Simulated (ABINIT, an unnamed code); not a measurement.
# ScH3 (Pm-3m): third-order response

Aim: Raman and infrared lines of ScH3 (Pm-3m).

Method: DFT LDA, scalar-relativistic, plane waves, PseudoDojo norm-conserving pseudopotentials, in ABINIT 10.8.3.

The structure was built from a prototype and need not be the compound's stable phase.

## (1) Set-up

Symmetry: Pm-3m, No. 221, cubic system. The conventional cell has a = 3.822 Å, b = 3.822 Å, c = 3.822 Å, α = 90.00°, β = 90.00°, γ = 90.00°. Nearest to Sc lie 6 H at 1.91 Å. Nearest to H lie 2 Sc at 1.91 Å. Farther neighbours are not listed.

Coordinates:

```cif
data_structure
_symmetry_space_group_name_H-M 'P 1'
_symmetry_Int_Tables_number 1
_cell_length_a 3.8216
_cell_length_b 3.8216
_cell_length_c 3.8216
_cell_angle_alpha 90.000
_cell_angle_beta 90.000
_cell_angle_gamma 90.000
_cell_volume 55.81
loop_
_atom_site_label
_atom_site_type_symbol
_atom_site_fract_x
_atom_site_fract_y
_atom_site_fract_z
_atom_site_occupancy
Sc1 Sc 0.00000 0.00000 0.00000 1
H2 H 0.50000 0.00000 0.00000 1
H3 H 0.00000 0.50000 0.00000 1
H4 H 0.00000 0.00000 0.50000 1
```

## (2) Relaxation

The harmonic expansion needs vanishing forces, and a free crystal bears no stress, so cell and atoms are brought to rest. Stress is more sensitive to the basis than forces are: the last 3 Ha under the cutoff are smoothed with ecutsm, and the cutoff is raised above that of the later runs.

The starting cell comes from a relaxation made beforehand in the unnamed code (LDA, PseudoDojo NC).

The input, relax.abi:

```
# relaxation
ionmov 2
optcell 2
dilatmx 1.08
ntime 40
tolmxf 1.0d-05
tolvrs 1.0d-14
prtwf 0
prtden 0
chksymtnons 0

# basis, mesh and filling
ecut 43.0
ecutsm 3.0
ngkpt 6 6 6
nshiftk 1
shiftk 0.0 0.0 0.0
istwfk *1
occopt 1
nband 7
nstep 100
diemac 9.0
prtebands 0
prtgsr 0

# cell and atoms
acell 7.221845074 7.221845074 7.221845074
rprim 
    1.0 0.0 0.0
    0.0 1.0 0.0
    0.0 0.0 1.0
ntypat 2
znucl 21 1
natom 4
typat 1 2 2 2
xred 
    0.0 0.0 0.0
    0.5 0.0 0.0
    0.0 0.5 0.0
    0.0 0.0 0.5
pp_dirpath "./pseudo"
pseudos "Sc.upf, H.upf"
```

The run is started by

```
$ OMP_NUM_THREADS=1 mpirun -n 4 abinit relax.abi > relax.log
```

Numbers of over 12 decimals in the logs are rounded to 6 here.

relax.abo, the main output file:

```text
[banners, grids, parts of the stress and lines that vanish by symmetry left out]
- input  file    -> relax.abi
- output file    -> relax.abo
- root for input  files -> relaxi
[...]
Symmetries : space group Pm -3 m (#221); Bravais cP (primitive cubic)
[...]
mpw =        6432          nfft =      110592          nkpt =          20
[...]
== DATASET  1 ==================================================================
[...]
cutoff_energies: {ecut:  43.0, pawecutdg:  -1.0, }
[...]
ETOT  1  -49.988700531768    -4.999E+01 5.143E-02 3.140E+02
 ETOT  2  -50.061939654157    -7.324E-02 1.771E-03 2.711E+02
 ETOT  3  -50.099542606793    -3.760E-02 8.835E-04 1.865E+00
 ETOT  4  -50.099750804338    -2.082E-04 2.881E-05 3.273E-01
 ETOT  5  -50.099778966843    -2.816E-05 6.337E-06 4.850E-03
[...]
At SCF step   20       vres2   =  4.37E-15 < tolvrs=  1.00E-14 =>converged.
[...]
sigma(1 1)=  2.90727308E-07  sigma(3 2)=  0.00000000E+00
  sigma(2 2)=  2.90727308E-07  sigma(3 1)=  0.00000000E+00
  sigma(3 3)=  2.90727308E-07  sigma(2 1)=  0.00000000E+00
[...]
convergence: {deltae:  4.377E-12, res2:  4.372E-15, residm:  3.997E-16, diffor: null, }
etotal    :  -5.00997813E+01
[...]
ETOT  1  -50.099781247355    -5.010E+01 3.807E-10 1.527E-04
[...]
At SCF step   10       vres2   =  1.82E-15 < tolvrs=  1.00E-14 =>converged.
[...]
sigma(1 1)=  2.49622750E-07  sigma(3 2)=  0.00000000E+00
  sigma(2 2)=  2.49622750E-07  sigma(3 1)=  0.00000000E+00
  sigma(3 3)=  2.49622750E-07  sigma(2 1)=  0.00000000E+00
[...]
convergence: {deltae:  1.175E-11, res2:  1.817E-15, residm:  1.387E-17, diffor: null, }
etotal    :  -5.00997813E+01
[...]
ETOT  1  -50.099780800175    -5.010E+01 5.930E-10 5.631E-03
[...]
ETOT 11  -50.099781267476     1.755E-12 4.398E-16 1.430E-14
 ETOT 12  -50.099781267473     2.807E-12 1.763E-17 4.588E-15
 At SCF step   12       vres2   =  4.59E-15 < tolvrs=  1.00E-14 =>converged.
[...]
sigma(1 1)= -5.25902065E-11  sigma(3 2)=  0.00000000E+00
  sigma(2 2)= -5.25902071E-11  sigma(3 1)=  0.00000000E+00
  sigma(3 3)= -5.25902054E-11  sigma(2 1)=  0.00000000E+00
[...]
convergence: {deltae:  2.807E-12, res2:  4.588E-15, residm:  1.763E-17, diffor: null, }
etotal    :  -5.00997813E+01
[...]
At Broyd/MD step   3, gradients are converged :
[...]
sigma(1 1)= -5.25902065E-11  sigma(3 2)=  0.00000000E+00
  sigma(2 2)= -5.25902071E-11  sigma(3 1)=  0.00000000E+00
  sigma(3 3)= -5.25902054E-11  sigma(2 1)=  0.00000000E+00
[...]
- sigma(1 1)= -1.54725729E-06  sigma(3 2)=  0.00000000E+00
- sigma(2 2)= -1.54725731E-06  sigma(3 1)=  0.00000000E+00
- sigma(3 3)= -1.54725726E-06  sigma(2 1)=  0.00000000E+00
[...]
fcart     -0.0000000000E+00 -0.0000000000E+00 -0.0000000000E+00
           strten     -5.2590206495E-11 -5.2590207146E-11 -5.2590205411E-11
================================================================================

[key lines of the parts left out:]
pressure_GPa:   1.5473E-06
Total energy (etotal) [Ha]= -5.00997812674730E+01
```

Run time: 20 s. Hardware: 4 MPI ranks of Arm Neoverse V2, shared host.

Little changed from the start: no atom moved by 0.005 Å and no cell edge by 0.1 %.

This step gave:

```
volume per atom : 13.95 Å³
pressure        : 1.55e-6 GPa
```

## (3) Self-consistent run for the response

The response is built on these wavefunctions, so the potential is converged far more tightly than an energy would need. The mesh is shifted off Γ, since shifted meshes converge sums over the zone faster.

The input, gs.abi:

```
# ground state
tolvrs 1.0d-16
prtden 1
prtwf 1

# basis, mesh and filling
ecut 35.0
ngkpt 6 6 6
nshiftk 1
shiftk 0.5 0.5 0.5
istwfk *1
occopt 1
nband 7
nstep 100
diemac 9.0
prtebands 0
prtgsr 0

# cell and atoms
acell 7.221399641 7.221399641 7.221399641
rprim 
    1.0 0.0 0.0
    0.0 1.0 0.0
    0.0 0.0 1.0
ntypat 2
znucl 21 1
natom 4
typat 1 2 2 2
xred 
    0.0 0.0 0.0
    0.5 0.0 0.0
    0.0 0.5 0.0
    0.0 0.0 0.5
pp_dirpath "./pseudo"
pseudos "Sc.upf, H.upf"
```

The run is started by

```
$ OMP_NUM_THREADS=1 mpirun -n 4 abinit gs.abi > gs.log
```

gs.abo, the main output file:

```text
[banners, grids, parts of the stress and lines that vanish by symmetry left out]
- input  file    -> gs.abi
- output file    -> gs.abo
- root for input  files -> gsi
[...]
Symmetries : space group Pm -3 m (#221); Bravais cP (primitive cubic)
[...]
mpw =        3767          nfft =       64000          nkpt =          10
[...]
== DATASET  1 ==================================================================
[...]
cutoff_energies: {ecut:  35.0, pawecutdg:  -1.0, }
[...]
ETOT  1  -50.005700367078    -5.001E+01 3.839E-02 1.778E+02
 ETOT  2  -50.063615034736    -5.791E-02 4.842E-04 1.470E+02
 ETOT  3  -50.099460144148    -3.585E-02 1.046E-03 7.416E-01
 ETOT  4  -50.099609240201    -1.491E-04 1.688E-05 1.867E-01
 ETOT  5  -50.099630016743    -2.078E-05 4.140E-06 2.085E-03
[...]
ETOT 19  -50.099631288252    -3.993E-12 3.671E-17 4.241E-16
 ETOT 20  -50.099631288250     1.442E-12 5.409E-18 6.971E-17
 At SCF step   20       vres2   =  6.97E-17 < tolvrs=  1.00E-16 =>converged.
[...]
sigma(1 1)=  5.66503566E-06  sigma(3 2)=  0.00000000E+00
  sigma(2 2)=  5.66503566E-06  sigma(3 1)=  0.00000000E+00
  sigma(3 3)=  5.66503566E-06  sigma(2 1)=  0.00000000E+00
[...]
convergence: {deltae:  1.442E-12, res2:  6.971E-17, residm:  5.409E-18, diffor: null, }
etotal    :  -5.00996313E+01
[...]
sigma(1 1)=  5.66503566E-06  sigma(3 2)=  0.00000000E+00
  sigma(2 2)=  5.66503566E-06  sigma(3 1)=  0.00000000E+00
  sigma(3 3)=  5.66503566E-06  sigma(2 1)=  0.00000000E+00
[...]
- sigma(1 1)=  1.66671103E-01  sigma(3 2)=  0.00000000E+00
- sigma(2 2)=  1.66671103E-01  sigma(3 1)=  0.00000000E+00
- sigma(3 3)=  1.66671103E-01  sigma(2 1)=  0.00000000E+00
[...]
fcart     -0.0000000000E+00 -0.0000000000E+00 -0.0000000000E+00
           strten      5.6650356627E-06  5.6650356627E-06  5.6650356627E-06
================================================================================

[key lines of the parts left out:]
pressure_GPa:  -1.6667E-01
```

It took 5.1 s on 4 MPI ranks; 20 s of CPU time.

Numbers from this step:

```yaml
pressure: -0.1667 GPa
```

The cell stands at -0.17 GPa: the relaxation ran with a smoothed and higher cutoff and on another k mesh.

## (4) Empty bands

Empty bands on the ground state's density check that the gap assumed so far is there in this cell.

The input, gap.abi:

```
# empty bands on the ground state's density
iscf -2
getden_filepath "gso_DEN"
tolwfr 1.0d-12
nbdbuf 2
prtwf 0

# basis, mesh and filling
ecut 35.0
ngkpt 6 6 6
nshiftk 1
shiftk 0.0 0.0 0.0
istwfk *1
occopt 1
nband 11
nstep 100
diemac 9.0
prtebands 0
prtgsr 0

# cell and atoms
acell 7.221399641 7.221399641 7.221399641
rprim 
    1.0 0.0 0.0
    0.0 1.0 0.0
    0.0 0.0 1.0
ntypat 2
znucl 21 1
natom 4
typat 1 2 2 2
xred 
    0.0 0.0 0.0
    0.5 0.0 0.0
    0.0 0.5 0.0
    0.0 0.0 0.5
pp_dirpath "./pseudo"
pseudos "Sc.upf, H.upf"
```

The run is started by

```
$ OMP_NUM_THREADS=1 mpirun -n 4 abinit gap.abi > gap.log
```

gap.abo, the main output file:

```text
[banners, grids, parts of the stress and lines that vanish by symmetry left out]
- input  file    -> gap.abi
- output file    -> gap.abo
- root for input  files -> gapi
[...]
Symmetries : space group Pm -3 m (#221); Bravais cP (primitive cubic)
[...]
mpw =        3771          nfft =       64000          nkpt =          20
[...]
== DATASET  1 ==================================================================
[...]
cutoff_energies: {ecut:  35.0, pawecutdg:  -1.0, }
[...]
-outvars: echo values of variables after computation
            acell      7.2213996410E+00  7.2213996410E+00  7.2213996410E+00 Bohr
================================================================================
```

Elapsed: 6 s, on 4 MPI ranks; 24 s of CPU time.

Read from the output:

```
gap on the k-mesh : 1.888 eV
```

In this cell the gap on the mesh is 1.9 eV, indirect (smallest direct 2.3 eV), so fixed occupations hold.

## (5) Zone-centre response

The derivative of the wavefunctions by k comes first, since the response to a field is built on it; then the field and the displacements that symmetry doesn't supply are solved at q = 0. By the 2n+1 theorem the first-order wavefunctions also give third derivatives: Raman tensors and the non-linear susceptibility.

It reads the wavefunctions written in step 3.

The input, dfpt_gamma.abi:

```
ndtset 3

# common to the responses
getwfk_filepath "gso_WFK"
kptopt 2
nqpt 1
qpt 0.0 0.0 0.0
asr 0
chneut 0

# d/dk
rfelfd1 2
rfdir1 1 1 1
iscf1 -3
tolwfr1 1.0d-20

# displacements, field
rfphon2 1
rfatpol2 1 4
rfdir2 1 1 1
rfelfd2 3
getddk2 1
tolvrs2 1.0d-10
prepanl2 1
prtden2 1

# third order
optdriver3 5
getden_filepath3 "gso_DEN"
get1den3 2
get1wf3 2
getddk3 1
d3e_pert1_elfd3 1
d3e_pert1_phon3 1
d3e_pert1_atpol3 1 4
d3e_pert1_dir3 1 1 1
d3e_pert2_elfd3 1
d3e_pert2_dir3 1 1 1
d3e_pert3_elfd3 1
d3e_pert3_dir3 1 1 1
usepead3 1
tolvrs3 1.0d-10

# basis, mesh and filling
ecut 35.0
ngkpt 6 6 6
nshiftk 1
shiftk 0.5 0.5 0.5
istwfk *1
occopt 1
nband 7
nstep 100
diemac 9.0
prtebands 0
prtgsr 0

# cell and atoms
acell 7.221399641 7.221399641 7.221399641
rprim 
    1.0 0.0 0.0
    0.0 1.0 0.0
    0.0 0.0 1.0
ntypat 2
znucl 21 1
natom 4
typat 1 2 2 2
xred 
    0.0 0.0 0.0
    0.5 0.0 0.0
    0.0 0.5 0.0
    0.0 0.0 0.5
pp_dirpath "./pseudo"
pseudos "Sc.upf, H.upf"
```

The run is started by

```
$ OMP_NUM_THREADS=1 mpirun -n 4 abinit dfpt_gamma.abi > dfpt_gamma.log
```

dfpt_gamma.abo, the main output file:

```text
[banners, grids, parts of the stress and lines that vanish by symmetry left out]
- input  file    -> dfpt_gamma.abi
- output file    -> dfpt_gamma.abo
- root for input  files -> dfpt_gammai
[...]
DATASET    1 : space group Pm -3 m (#221); Bravais cP (primitive cubic)
[...]
nfft =       64000          nkpt =         108
[...]
DATASET    2 : space group Pm -3 m (#221); Bravais cP (primitive cubic)
[...]
nfft =       64000          nkpt =         108
[...]
DATASET    3 : space group Pm -3 m (#221); Bravais cP (primitive cubic)
[...]
mpw =        3767          nfft =       64000          nkpt =         108
[...]
== DATASET  1 ==================================================================
[...]
cutoff_energies: {ecut:  35.0, pawecutdg:  -1.0, }
[...]
-  1.00000   1.00000  180309                  znucl, zion, pspdat
[...]
Perturbation : derivative vs k along direction   1
[...]
-ETOT  1  -9.536656     -9.537E+00 4.628E-01 0.000E+00
 ETOT  2  -9.666890     -1.302E-01 1.062E-02 0.000E+00
 ETOT  3  -9.676791     -9.901E-03 2.475E-03 0.000E+00
 ETOT  4  -9.677992     -1.200E-03 1.460E-04 0.000E+00
 ETOT  5  -9.678164     -1.725E-04 6.468E-05 0.000E+00
[...]
At SCF step   28   max residual=  9.91E-21 < tolwfr=  1.00E-20 =>converged.
[...]
Perturbation : derivative vs k along direction   2
[...]
-ETOT  1  -9.533051     -9.533E+00 4.628E-01 0.000E+00
[...]
At SCF step   28   max residual=  9.91E-21 < tolwfr=  1.00E-20 =>converged.
[...]
Perturbation : derivative vs k along direction   3
[...]
-ETOT  1  -9.536656     -9.537E+00 4.628E-01 0.000E+00
[...]
At SCF step   28   max residual=  9.91E-21 < tolwfr=  1.00E-20 =>converged.
[...]
1        1       0.9164836823   -0.0000000000
     1        2       0.0000000000    0.0000000000
     1        3       0.0000000000    0.0000000000
     2        1       0.0000000000    0.0000000000
     2        2       0.9164836822   -0.0000000000
     2        3       0.0000000000    0.0000000000
     3        1       0.0000000000    0.0000000000
     3        2       0.0000000000    0.0000000000
     3        3       0.9164836823    0.0000000000
[...]
== DATASET  2 ==================================================================
[...]
cutoff_energies: {ecut:  35.0, pawecutdg:  -1.0, }
[...]
Perturbation : displacement of atom   1   along direction   1
[...]
-ETOT  1   14.876265849772     -3.542E+03 1.937E+01 8.848E+02
[...]
At SCF step   14       vres2   =  2.14E-11 < tolvrs=  1.00E-10 =>converged.
[...]
Perturbation : displacement of atom   2   along direction   1
[...]
-ETOT  1   6.344808     -5.798E+01 7.575E-01 2.700E+03
[...]
At SCF step   15       vres2   =  3.04E-11 < tolvrs=  1.00E-10 =>converged.
[...]
Perturbation : displacement of atom   2   along direction   2
[...]
-ETOT  1  0.644537     -5.513E+01 2.392E-01 1.187E+03
[...]
At SCF step   21       vres2   =  4.10E-11 < tolvrs=  1.00E-10 =>converged.
[...]
Perturbation : homogeneous electric field along direction   1
[...]
-ETOT  1  -67.781176275076     -6.778E+01 1.469E+01 3.469E+03
[...]
At SCF step   24       vres2   =  5.20E-11 < tolvrs=  1.00E-10 =>converged.
[...]
Perturbation : homogeneous electric field along direction   2
[...]
-ETOT  1  -67.781318064069     -6.778E+01 1.469E+01 3.448E+03
[...]
At SCF step   25       vres2   =  4.38E-11 < tolvrs=  1.00E-10 =>converged.
[...]
Perturbation : homogeneous electric field along direction   3
[...]
-ETOT  1  -67.781176207383     -6.778E+01 1.469E+01 3.469E+03
[...]
ETOT 23  -72.981584476481      1.577E-12 4.676E-13 6.653E-10
 ETOT 24  -72.981584476485     -3.766E-12 2.847E-14 5.219E-11
 At SCF step   24       vres2   =  5.22E-11 < tolvrs=  1.00E-10 =>converged.
[...]
Dielectric tensor, in cartesian coordinates,
[...]
1    6   1    6         4.2169331227        -0.0000000000
   1    6   2    6        -0.0000000000        -0.0000000000
   1    6   3    6        -0.0000000000        -0.0000000000
   2    6   1    6        -0.0000000000        -0.0000000000
   2    6   2    6         4.2169331227        -0.0000000000
   2    6   3    6        -0.0000000000        -0.0000000000
   3    6   1    6        -0.0000000000        -0.0000000000
   3    6   2    6        -0.0000000000        -0.0000000000
   3    6   3    6         4.2169331227        -0.0000000000
  Effective charges, in cartesian coordinates,
[...]
1    1   1    6         2.8949957406         0.0000000000
   2    1   1    6         0.0000000000         0.0000000000
   3    1   1    6         0.0000000000         0.0000000000
   1    2   1    6        -1.6588027809         0.0000000000
   2    2   1    6         0.0000000000         0.0000000000
[...]
Effective charges, in cartesian coordinates,
[...]
2    6   1    4         0.0000000000         0.0000000000
   3    6   1    4         0.0000000000         0.0000000000
   1    6   2    4         0.0000000000         0.0000000000
   2    6   2    4        -0.6133260648         0.0000000000
   3    6   2    4         0.0000000000         0.0000000000
   1    6   3    4         0.0000000000         0.0000000000
   2    6   3    4         0.0000000000         0.0000000000
   3    6   3    4        -1.6588027121         0.0000000000
  Phonon wavevector (reduced coordinates) :  0.00000  0.00000  0.00000
 Phonon energies in Hartree :
[...]
Phonon frequencies in cm-1    :
- -3.400821E+02 -3.400821E+02 -3.400821E+02 -3.115364E+02 -3.115364E+02
- -3.115364E+02  3.201551E+00  3.201551E+00  3.201551E+00  1.620038E+03
-  1.620038E+03  1.620038E+03
  Phonon at Gamma, with non-analyticity in the
[...]
Phonon energies in Hartree :
[...]
Phonon frequencies in cm-1    :
- -3.400821E+02 -3.400821E+02 -3.400821E+02 -3.115364E+02 -3.115364E+02
-  3.047095E+00  3.201551E+00  3.201551E+00  1.816503E+02  1.620038E+03
-  1.620038E+03  1.805649E+03
  Phonon at Gamma, with non-analyticity in the
[...]
Phonon energies in Hartree :
[...]
Phonon frequencies in cm-1    :
- -3.400821E+02 -3.400821E+02 -3.400821E+02 -3.115364E+02 -3.115364E+02
-  3.047095E+00  3.201551E+00  3.201551E+00  1.816503E+02  1.620038E+03
-  1.620038E+03  1.805649E+03
  Phonon at Gamma, with non-analyticity in the
[...]
Phonon energies in Hartree :
[...]
Phonon frequencies in cm-1    :
- -3.400821E+02 -3.400821E+02 -3.400821E+02 -3.115364E+02 -3.115364E+02
-  3.047095E+00  3.201551E+00  3.201551E+00  1.816503E+02  1.620038E+03
-  1.620038E+03  1.805649E+03
[...]
== DATASET  3 ==================================================================
[...]
cutoff_energies: {ecut:  35.0, pawecutdg:  -1.0, }
[...]
1          1       -0.000000000       -0.000000000       -0.000000000
[...]
1          2       -0.000000000       -0.000000000       -0.000000000
[...]
1          3       -0.000000000       -0.000000000       -0.000000000
[...]
2          1       -0.000000000       -0.000000000       -0.000000000
[...]
2          2       -0.000000000       -0.000000000       -0.000000000
[...]
2          3       -0.000000000       -0.000000000       -0.000000000
[...]
3          1       -0.000000000       -0.000000000       -0.000000000
[...]
3          2       -0.000000000       -0.000000000       -0.000000000
[...]
3          3       -0.000000000       -0.000000000       -0.000000000
[...]
4          1       -0.000000000       -0.000000000       -0.000000000
[...]
4          2       -0.000000000       -0.000000000       -0.000000000
[...]
4          3       -0.000000000       -0.000000000       -0.000000000
[...]
strten2     0.0000000000E+00  0.0000000000E+00  0.0000000000E+00
           strten3     0.0000000000E+00  0.0000000000E+00  0.0000000000E+00
================================================================================
```

Run time: 5.1 min. Hardware: 4 MPI ranks; 20 min of CPU time.

Numbers from this step:

| Property | Result |
| --- | --- |
| miss of the charge sum rule | 0.009541 e |
| largest acoustic frequency at the zone centre before the sum rule | 3.2 cm⁻¹ |
| highest optical zone-centre mode (no LO-TO term) | 1620 cm⁻¹ |
| lowest optical zone-centre mode | -340.1 cm⁻¹ |
| mean high-frequency dielectric constant | 4.217 |
| largest Born charge in size (third of the trace) | 2.895 e |

Born charge (rows field, columns displacement), before the sum rule (e), principal values of the symmetric part by kind of site:

```tsv
atom	atoms with these values	low	middle	high	mean
Sc1	1	2.90	2.90	2.90	2.90
H2	3	-1.66	-0.61	-0.61	-0.96
```

In full for Sc1:

```
2.90 0.00 0.00
0.00 2.90 0.00
0.00 0.00 2.90
```

High-frequency dielectric tensor:

```
4.22 0.00 0.00
0.00 4.22 0.00
0.00 0.00 4.22
```

The acoustic modes at Γ come out as far as 3.2 cm⁻¹ from zero, where they should vanish, a small numerical error; the Born charges miss their sum rule by 0.0095 e, which is good. The lowest optical mode is imaginary, 340i cm⁻¹, an instability at this level and on this k mesh.

[end of part 1 of 2]

[Host names and launcher messages were left out of these logs when they were recorded.]

[Logs are printed without paths, hosts, clocks, repeated set-up lines and the standing remarks that a program may print on its own settings, such as how far it seeks lower states.]

[Hosts, paths, dates, database ids (printed as entryN), source tags and the programs' standing remarks are cut or masked in the printed files.]
